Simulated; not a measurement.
# PtS2 monolayer (2H) under uniaxial strain along a, the zigzag direction, with the width clamped

Wanted: the shifts of the zone-centre modes of PtS2 monolayer (2H) with strain.

Calculated with an electronic-structure code; DFT PBE, scalar-relativistic, plane waves, PAW; PAW set soft_1.

## (1) The structure

The cell holds 3 atoms: 1 Pt and 2 S. Cell: a = 3.520 Å, b = 3.520 Å, c = 30.000 Å, α = 90.0°, β = 90.0°, γ = 120.0°. Vacuum lies along c. The height across the vacuum is the one that the program set for its solve, not the one typed.

## (2) A rough relaxation first

A rough relaxation comes first, because large forces or stress need no tight tolerances yet. The program lengthens the typed cell of 20.0 Å along the normal to 30.0 Å, as its cut-off of the electrostatics needs, and moves no atom.

Input file input.yaml:

```yaml
crystal:
  lattice:
    - [3.52, 0.0, 0.0]
    - [-1.76, 3.04841, 0.0]
    - [0.0, 0.0, 20.0]
  atoms:
    - { symbol: Pt, position: [0.333333, 0.666667, 0.5] }
    - { symbol: S, position: [0.666667, 0.333333, 0.5775] }
    - { symbol: S, position: [0.666667, 0.333333, 0.4225] }
  periodic: [true, true, false]
kpoints:
  mp_grid: { grid: [6, 6, 1] }
hamiltonian:
  xc: pbe
  pseudopotentials: { kind: paw, paw: { folder: soft_1 } }
scf:
  occupations: { method: gaussian, width: 0.1 }
output:
  forces: true
  stress: true
  eigenvalues: true
relax:
  adjacent_minimum: "off"
  f_tol: 0.05
  max_steps: 80
  cell: { stress_2d_tol: 0.02 }
```

The run is started by

```sh
> dft run input.yaml --threads 4 --pin off --max-ram 16384MiB --backend cpu --events-out ev --progress --plain --runs-dir out
```

Numbers of over 12 decimals in the logs are rounded to 6 here.

Log:

```text
[...]
F+E_penalty+E_count = -14328.15393031 eV   max|allowed force component| = 1.195e-3 eV/Å   (the final SCF, on the basis selected at the relaxed cell)
  cell:  # Å, volume = 311.5976 Å³
    - [3.463148, 0.0, 0.0]
    - [-1.731574, 2.999174, 0.0]
    - [0.0, 0.0, 30.0]
  atoms:
    - { symbol: Pt, position: [0.333333, 0.666667, 0.333333] }
    - { symbol: S, position: [0.666667, 0.333333, 0.380305] }
    - { symbol: S, position: [0.666667, 0.333333, 0.286362] }
[key lines of the parts left out:]
SCF converged after 7 iterations
Free energy (F): -14328.153930 eV
Fermi energy:    -5.311540 eV
P = ½ c Tr σ = 0.0099 N/m
```

Elapsed: 9.1 s, on 4 threads of Arm Neoverse V1, shared host; peak memory 0.54 GiB.

The steps of the relaxation:

```tsv
step	energy less that of the first step (eV)	largest force component (eV/Å)	volume (Å³)
1	0.0000	1.6179	321.91
2	-0.2916	0.4677	315.83
3	-0.3109	0.0743	314.85
4	-0.3125	0.0088	312.79
5	-0.3127	0.0009	311.60
6*	-0.3123	0.0012	311.60
```

Relaxation steps marked * repeat the geometry before them on a plane-wave basis chosen anew for their cell, so energy and pressure can jump there.

The run keeps the 12 symmetry operations that it works with, so distortions that break them were not tested.

```tsv
cell as run	before	after	change
a (Å)	3.520	3.463	-1.6 %
b (Å)	3.520	3.463	-1.6 %
```

The atoms that moved most (Å, along periodic axes as changes of fractional coordinates times the final cell, across vacuum about the mean position):

```tsv
atom	dx	dy	dz	length
S2	0.000	0.000	-0.141	0.141
S3	0.000	0.000	0.141	0.141
```

The relaxed structure:

```cif
data_structure
_symmetry_space_group_name_H-M 'P 1'
_symmetry_Int_Tables_number 1
_cell_length_a 3.4631
_cell_length_b 3.4631
_cell_length_c 30.0000
_cell_angle_alpha 90.000
_cell_angle_beta 90.000
_cell_angle_gamma 120.000
_cell_volume 311.60
loop_
_atom_site_label
_atom_site_type_symbol
_atom_site_fract_x
_atom_site_fract_y
_atom_site_fract_z
_atom_site_occupancy
Pt1 Pt 0.33333 0.66667 0.33333 1
S2 S 0.66667 0.33333 0.38030 1
S3 S 0.66667 0.33333 0.28636 1
```

Numbers from this step:

```yaml
gap_on_the_k_mesh: 0 eV
area_per_atom: 3.462 Å²
```

The relaxation ends with a largest force component of 0.0012 eV/Å.

## (3) Bringing the structure to rest

Harmonic phonons are second derivatives at a point where the forces vanish, and they are wanted at zero stress, so atoms and cell are relaxed first.

Input file input.yaml:

```yaml
crystal:
  lattice:
    - [3.4631482744, 0.0, 0.0]
    - [-1.7315741372, 2.9991743827, 0.0]
    - [0.0, 0.0, 30.0]
  atoms:
    - { symbol: Pt, position: [0.3333333333, 0.6666666667, 0.3333333333] }
    - { symbol: S, position: [0.6666666667, 0.3333333333, 0.3803046162] }
    - { symbol: S, position: [0.6666666667, 0.3333333333, 0.2863620505] }
  periodic: [true, true, false]
kpoints:
  mp_grid: { grid: [15, 15, 1] }
hamiltonian:
  xc: pbe
  pseudopotentials: { kind: paw, paw: { folder: soft_1 } }
scf:
  occupations: { method: gaussian, width: 0.1 }
output:
  forces: true
  stress: true
  eigenvalues: true
  write_density: true
  write_potential: true
  elf: true
  volumetric_format: npy
relax:
  adjacent_minimum: "off"
  f_tol: 0.005
  max_steps: 80
  cell: { stress_2d_tol: 0.02 }
```

Log:

```text
[...]
Crystal: 3 atoms, lattice volume = 311.598 Å³
Basis set: ecut = 420 eV, 6071 PW (Γ), exchange–correlation on 48×48×432 points (8 copies of the dense FFT grid, shifted against one another)
Bands: 19, of which v1, the nominal top of the filled ones, is band 15 counted from 1 (14 counted from 0)
Symmetry: 12 space group operations
[...]
k-points: 27 of 225 (time reversal used)
[...]
SCF iter   1: F=—  HF=-14329.177469 eV  |F-HF|=—  |Δ(HF+E_count)|=         —  Δρ=3.85e-2  dr2=6.23e0  ethr=3.10e-3  ⟨swp⟩=16.3  Hψ=5052  notcnv=0
[...]
SCF iter   8: F=-14328.151580 eV  HF=-14328.151580 eV  |F-HF|=1.84e-8  |Δ(HF+E_count)|=   7.77e-7  Δρ=2.12e-6  dr2=2.25e-8  ethr=3.33e-10  ⟨swp⟩=24.7  Hψ=6595  notcnv=0
SCF 1 converged in 8 iterations: F = -14328.151580 eV  dr2 = 2.25e-8
[...]
relax step   1: F+E_penalty+E_count = -14328.15158010 eV  Δ(F+E_penalty+E_count) = +0.000e0 eV  max|allowed force component| = 6.559e-2 eV/Å  Δτ_max = 0.0000 Å  P = +0.196 N/m  Ω = 311.598 Å³  fix = [c, alpha, beta]  reactions: c +0.000 N/m  (8 SCF iters, dr2 threshold 1.00e-7 eV, accepted)
Crystal: 3 atoms, lattice volume = 313.546 Å³
Basis set: ecut = 420 eV, 6095 PW (Γ), exchange–correlation on 48×48×432 points (8 copies of the dense FFT grid, shifted against one another)
[...]
SCF iter   5: F=-14328.153089 eV  HF=-14328.153089 eV  |F-HF|=1.79e-7  |Δ(HF+E_count)|=   2.95e-6  Δρ=4.16e-6  dr2=3.61e-8  ethr=8.96e-10  ⟨swp⟩=23.8  Hψ=6740  notcnv=0
SCF 2 converged in 5 iterations: F = -14328.153089 eV  dr2 = 3.61e-8
relax step   2: F+E_penalty+E_count = -14328.15308884 eV  Δ(F+E_penalty+E_count) = -1.509e-3 eV  max|allowed force component| = 1.536e-2 eV/Å  Δτ_max = 0.0111 Å  P = +0.145 N/m  Ω = 313.546 Å³  energy of the carried Pulay correction = -7.857e-5 eV  fix = [c, alpha, beta]  reactions: c +0.000 N/m  (5 SCF iters, dr2 threshold 2.69e-7 eV, accepted)
Crystal: 3 atoms, lattice volume = 315.246 Å³
Basis set: ecut = 420 eV, 6167 PW (Γ), exchange–correlation on 48×48×432 points (8 copies of the dense FFT grid, shifted against one another)
[...]
SCF iter   6: F=-14328.153412 eV  HF=-14328.153412 eV  |F-HF|=1.26e-8  |Δ(HF+E_count)|=   1.60e-7  Δρ=3.33e-7  dr2=2.78e-10  ethr=5.35e-11  ⟨swp⟩=11.9  Hψ=4649  notcnv=0
SCF 3 converged in 6 iterations: F = -14328.153412 eV  dr2 = 2.78e-10
relax step   3: F+E_penalty+E_count = -14328.15341173 eV  Δ(F+E_penalty+E_count) = -3.229e-4 eV  max|allowed force component| = 3.363e-3 eV/Å  Δτ_max = 0.0075 Å  P = +0.026 N/m  Ω = 315.246 Å³  energy of the carried Pulay correction = -1.467e-4 eV  fix = [c, alpha, beta]  reactions: c +0.000 N/m  (6 SCF iters, dr2 threshold 3.21e-8 eV, accepted)
[...]
relax step   4: F+E_penalty+E_count = -14328.15340949 eV  Δ(F+E_penalty+E_count) = +2.241e-6 eV  max|allowed force component| = 6.870e-4 eV/Å  Δτ_max = 0.0002 Å  P = +0.003 N/m  Ω = 315.384 Å³  energy of the carried Pulay correction = -1.523e-4 eV  fix = [c, alpha, beta]  reactions: c +0.000 N/m  (5 SCF iters, dr2 threshold 1.05e-9 eV, accepted)
[...]
SCF iter   6: F=-14328.153563 eV  HF=-14328.153563 eV  |F-HF|=1.56e-10  |Δ(HF+E_count)|=  8.33e-10  Δρ=1.99e-8  dr2=1.82e-12  ethr=1.00e-12  ⟨swp⟩=15.4  Hψ=4544  notcnv=0
SCF 5 converged in 6 iterations: F = -14328.153563 eV  dr2 = 1.82e-12
relax step   5: F+E_penalty+E_count = -14328.15356292 eV  Δ(F+E_penalty+E_count) = -1.534e-4 eV  max|allowed force component| = 5.624e-4 eV/Å  Δτ_max = 0.0000 Å  P = +0.003 N/m  Ω = 315.384 Å³  fix = [c, alpha, beta]  reactions: c +0.000 N/m  stress off target by 2.94e-3 N/m on what of the cell is left free  SCF on the basis re-selected at this cell (its energy is not comparable with the rows above)  (6 SCF iters)
basis re-selected at this cell: Δ(F+E_penalty+E_count) = -1.534e-4 eV, ΔP = -0.000 N/m vs the last step (what re-selecting the basis moved, of the pressure what is left beyond the Pulay correction that the steps carried, after the strain that the cell walked since its last selection, with what the two solves' SCF thresholds leave and, on support functions, any second-order correction that the steps lacked; it is no m [...]
SCF converged after 6 iterations
Free energy (F): -14328.153563 eV
[...]
Internal energy: -14328.140979 eV  (E = F + TS)
E sigma→0 (E₀):  -14328.147271 eV
Entropy (-TS):   -0.012584 eV (-4.195 meV/atom)
Fermi energy:    -5.207573 eV
[...]
--- Forces (eV/Å), atoms counted from 1 ---
  atom   1  Pt    -0.00000000     0.00000000     0.00000000
  atom   2  S     -0.00000000    -0.00000000     0.00056235
  atom   3  S     -0.00000000    -0.00000000    -0.00056235
  max |Σ_I F_I| component: 1.16e-16 eV/Å
--- 2D stress c σ (N/m, compression-positive) ---
        0.002944      -0.000000       0.000000
       -0.000000       0.002944       0.000000
        0.000000       0.000000       0.000000
  P = ½ c Tr σ = 0.0029 N/m
--- Band table (eV; the first three rows and the last of 27) ---
  k-point 0: bands = [... 11 lower, -7.5564, -6.7939, -4.8948, -4.8948, -4.5087, -4.5087, -2.1680, -0.4504]
  k-point 1: bands = [... 11 lower, -7.6187, -6.7438, -5.0260, -4.8364, -4.6851, -4.6039, -1.9063, -0.3818]
  k-point 2: bands = [... 11 lower, -7.8063, -6.6699, -5.2750, -5.0611, -4.8656, -4.6787, -1.3053, -0.1843]
  k-point 26: bands = [... 11 lower, -8.6796, -8.5146, -8.2484, -5.7980, -4.4616, -4.0507, -0.1742, 0.1697]
--- Relaxed structure (4 steps of the walk, 4 accepted, 1 SCFs on fresh bases) ---
[...]
cell:  # Å, volume = 315.3843 Å³
    - [3.484128, 0, 0.0]
    - [-1.742064, 3.017343, 0.0]
    - [0.0, 0.0, 30.0]
  atoms:
    - { symbol: Pt, position: [0.333333, 0.666667, 0.333333] }
    - { symbol: S, position: [0.666667, 0.333333, 0.379677] }
    - { symbol: S, position: [0.666667, 0.333333, 0.286989] }
```

It took 28 s on 4 threads; peak memory 0.63 GiB; 1.8 min of CPU time.

The steps of the relaxation:

```tsv
step	energy less that of the first step (eV)	largest force component (eV/Å)	volume (Å³)
1	0.0000	0.0656	311.60
2	-0.0015	0.0154	313.55
3	-0.0018	0.0034	315.25
4	-0.0018	0.0007	315.38
5*	-0.0020	0.0006	315.38
```

Relaxation steps marked * repeat the geometry before them on a plane-wave basis chosen anew for their cell, so energy and pressure can jump there.

Forces are held to the 12 operations that the run works with; a distortion that breaks them can't arise in this run.

```tsv
cell as run	before	after	change
a (Å)	3.463	3.484	+0.6 %
b (Å)	3.463	3.484	+0.6 %
```

The atoms that moved most (Å, along periodic axes as changes of fractional coordinates times the final cell, across vacuum about the mean position):

```tsv
atom	dx	dy	dz	length
S2	0.000	0.000	-0.019	0.019
S3	0.000	0.000	0.019	0.019
```

The relaxed structure:

```xyz
3
Lattice="3.4841 0.0000 0.0000 -1.7421 3.0173 0.0000 0.0000 0.0000 30.0000" Properties=species:S:1:pos:R:3
Pt    0.0000    2.0116   10.0000
S     1.7421    1.0058   11.3903
S     1.7421    1.0058    8.6097
```

This step gave:

| Quantity | Value |
| --- | --- |
| area per atom | 3.504 Å² |

Electrostatic potential energy in the ac plane at fractional y = 0.333, with atoms of S within 0.2 Å of it. With pseudopotentials it is smooth inside the atoms' cores, unlike the true potential.

Values in eV, 24 rows by 14 columns, each cell a mean:
```
  0   0   0   0   0   0   0   0   0   0   0   0   0   0
  0   0   0   0   0   0   0   0   0   0   0   0   0   0
  0   0   0   0   0   0   0   0   0   0   0   0   0   0
  0   0   0   0   0   0   0   0   0   0   0   0   0   0
  0   0   0   0   0   0   0   0   0   0   0   0   0   0
  0   0   0   0   0   0   0   0   0   0   0   0   0   0
  0   0   0   0   0   0   0   0   0   0   0   0   0   0
  0   0   0   0   0   0   0   0   0   0   0   0   0   0
  0   0   0   0   0   0   0   0   0   0   0   0   0   0
  0   0   0   0   0   0   0   0   0   0   0   0   0   0
  0   0   0   0   0   0   0   0   0   0   0   0   0   0
  0   0   0   0   0   0   0   0   0   0   0   0   0   0
  0   0   0   0   0   0   0   0   0   0   0   0   0   0
  0   0   0   0   0  -1  -1  -1  -2  -2  -2  -1  -1  -1
 -4  -2  -2  -2  -3  -6 -15 -26 -29 -30 -30 -28 -21 -10
 -7  -9 -10  -9  -8  -7  -9 -16 -19 -20 -20 -17 -12  -8
 -7  -7  -8  -8  -7  -8 -12 -21 -24 -25 -24 -22 -16  -9
 -3  -2  -1  -1  -2  -5 -12 -21 -25 -26 -25 -23 -17  -8
  0   0   0   0   0   0   0  -1  -1  -1  -1  -1   0   0
  0   0   0   0   0   0   0   0   0   0   0   0   0   0
  0   0   0   0   0   0   0   0   0   0   0   0   0   0
  0   0   0   0   0   0   0   0   0   0   0   0   0   0
  0   0   0   0   0   0   0   0   0   0   0   0   0   0
  0   0   0   0   0   0   0   0   0   0   0   0   0   0
```
Columns run along a (3.5 Å; values clipped at the 3rd and 97th percentile), rows up along c (30.0 Å). Atoms in or near the plane, at fractional coordinates: S at (0.67, 0.38), S at (0.67, 0.29).

Valence density in the ac plane at fractional y = 0.333, with atoms of S within 0.2 Å of it. It is the smooth field of the valence electrons, not physical close to the nuclei.

Ten even steps from '_' (0.00 × 1e-1 e/Å³) to '@' (8.83 × 1e-1 e/Å³), each cell a mean:
```
____________________________
____________________________
____________________________
____________________________
____________________________
____________________________
____________________________
____________________________
____________________________
____________________________
____________________________
____________________________
____________________________
________________......______
::..__....--**@@@@##%%@@%%==
====++++====++**##**####**==
============**%%%%####%%##++
..______..::++%%%%##%%%%**--
____________________________
____________________________
____________________________
____________________________
____________________________
____________________________
```
Columns run along a (3.5 Å), rows up along c (30.0 Å). Atoms in or near the plane, at fractional coordinates: S at (0.67, 0.38), S at (0.67, 0.29).

ELF in the ac plane at fractional y = 0.333, with atoms of S within 0.2 Å of it. It is the smooth field of the valence electrons, not physical close to the nuclei.

Ten even steps from '_' (0.00) to '@' (0.83), each cell a mean:
```
____________________________
____________________________
____________________________
____________________________
____________________________
____________________________
____________________________
____________________________
____________________________
____________________________
____________________________
____________________________
____________________________
..______..::==**######**++==
**::....==%%@@@@**++++%%@@@@
==--------==++**++==++****++
==------==++**##++====**##**
++::__..==##@@@@%%####@@@@@@
..________::--++++****++==::
____________________________
____________________________
____________________________
____________________________
____________________________
```
Columns run along a (3.5 Å), rows up along c (30.0 Å). Atoms in or near the plane, at fractional coordinates: S at (0.67, 0.38), S at (0.67, 0.29).

## (4) Tight relaxation

Phonons need small forces and stress, so the relaxation is finished with tight tolerances on 15×15×1 k points.

input.yaml, the sections that differ from step 3:

```yaml
crystal:
  lattice:
    - [3.4841280649, 0.0, 0.0]
    - [-1.7420640325, 3.0173434143, 0.0]
    - [0.0, 0.0, 30.0]
  atoms:
    - { symbol: Pt, position: [0.3333333333, 0.6666666667, 0.3333333333] }
    - { symbol: S, position: [0.6666666667, 0.3333333333, 0.3796772318] }
    - { symbol: S, position: [0.6666666667, 0.3333333333, 0.2869894349] }
  periodic: [true, true, false]
scf:
  occupations: { method: methfessel_paxton, width: 0.2 }
relax:
  adjacent_minimum: "off"
  f_tol: 0.001
  max_steps: 60
  cell: { stress_2d_tol: 0.002 }
# kpoints, hamiltonian, output: as in step 3
```

Log:

```text
[...]
Crystal: 3 atoms, lattice volume = 315.384 Å³
Basis set: ecut = 420 eV, 6167 PW (Γ), exchange–correlation on 48×48×432 points (8 copies of the dense FFT grid, shifted against one another)
Bands: 19, of which v1, the nominal top of the filled ones, is band 15 counted from 1 (14 counted from 0)
Symmetry: 12 space group operations
[...]
--- Relaxed structure (4 steps of the walk, 4 accepted, 1 SCFs on fresh bases) ---
[...]
cell:  # Å, volume = 315.5855 Å³
    - [3.485239, 2.8876720881560085e-11, 0.0]
    - [-1.742619, 3.018305, 0.0]
    - [0.0, 0.0, 30.0]
  atoms:
    - { symbol: Pt, position: [0.333333, 0.666667, 0.333333] }
    - { symbol: S, position: [0.666667, 0.333333, 0.379636] }
    - { symbol: S, position: [0.666667, 0.333333, 0.287031] }
[key lines of the parts left out:]
SCF converged after 7 iterations
Free energy (F): -14328.148131 eV
Fermi energy:    -5.193975 eV
P = ½ c Tr σ = 0.0005 N/m
```

It took 27 s on 4 threads; peak memory 0.64 GiB; 1.8 min of CPU time.

Little changed from the start: no atom moved by 0.005 Å and no cell edge by 0.1 %.

Numbers from this step:

- area per atom: 3.507 Å²

ELF in the ac plane at fractional y = 0.333, with atoms of S within 0.2 Å of it. It is the smooth field of the valence electrons, not physical close to the nuclei.

Ten even steps from '_' (0.00) to '@' (0.83), each cell a mean:
```
____________________________
____________________________
____________________________
____________________________
____________________________
____________________________
____________________________
____________________________
____________________________
____________________________
____________________________
____________________________
____________________________
..______..::==**######**++==
**::....==%%@@@@**++++%%@@@@
==--------==++**++==++****++
==------==++**##++====**##**
++::__..==##@@@@%%####@@@@@@
..________..--++++****++==::
____________________________
____________________________
____________________________
____________________________
____________________________
```
Columns run along a (3.5 Å), rows up along c (30.0 Å). Atoms in or near the plane, at fractional coordinates: S at (0.67, 0.38), S at (0.67, 0.29).

Valence density in the ac plane at fractional y = 0.333, with atoms of S within 0.2 Å of it. It is the smooth field of the valence electrons, not physical close to the nuclei.

Ten even steps from '0' (0.00 × 1e-1 e/Å³) to '9' (8.82 × 1e-1 e/Å³), each cell a mean:
```
00000000000000
00000000000000
00000000000000
00000000000000
00000000000000
00000000000000
00000000000000
00000000000000
00000000000000
00000000000000
00000000000000
00000000000000
00000000000000
00000000111000
21011369978984
44554456767764
44444468877875
10001258878863
00000000000000
00000000000000
00000000000000
00000000000000
00000000000000
00000000000000
```
Columns run along a (3.5 Å), rows up along c (30.0 Å). Atoms in or near the plane, at fractional coordinates: S at (0.67, 0.38), S at (0.67, 0.29).

Electrostatic potential energy in the ac plane at fractional y = 0.333, with atoms of S within 0.2 Å of it. With pseudopotentials it is smooth inside the atoms' cores, unlike the true potential.

Ten even steps from '0' (-30 eV) to '9' (0 eV), each cell a mean:
```
99999999999999
99999999999999
99999999999999
99999999999999
99999999999999
99999999999999
99999999999999
99999999999999
99999999999999
99999999999999
99999999999999
99999999999999
99999999999999
99999999999999
89998751000036
77667764333457
77777753211246
89999862111247
99999999999999
99999999999999
99999999999999
99999999999999
99999999999999
99999999999999
```
Columns run along a (3.5 Å; values clipped at the 3rd and 97th percentile), rows up along c (30.0 Å). Atoms in or near the plane, at fractional coordinates: S at (0.67, 0.38), S at (0.67, 0.29).

The largest force component left is 0.098 meV/Å, within the tolerances set.

[end of part 1 of 2]

[Logs are printed without paths, hosts, clocks, repeated set-up lines and the standing remarks that a program may print on its own settings, such as how far it seeks lower states.]

[Hosts, paths, dates, database ids (printed as entryN), source tags and the programs' standing remarks are cut or masked in the printed files.]
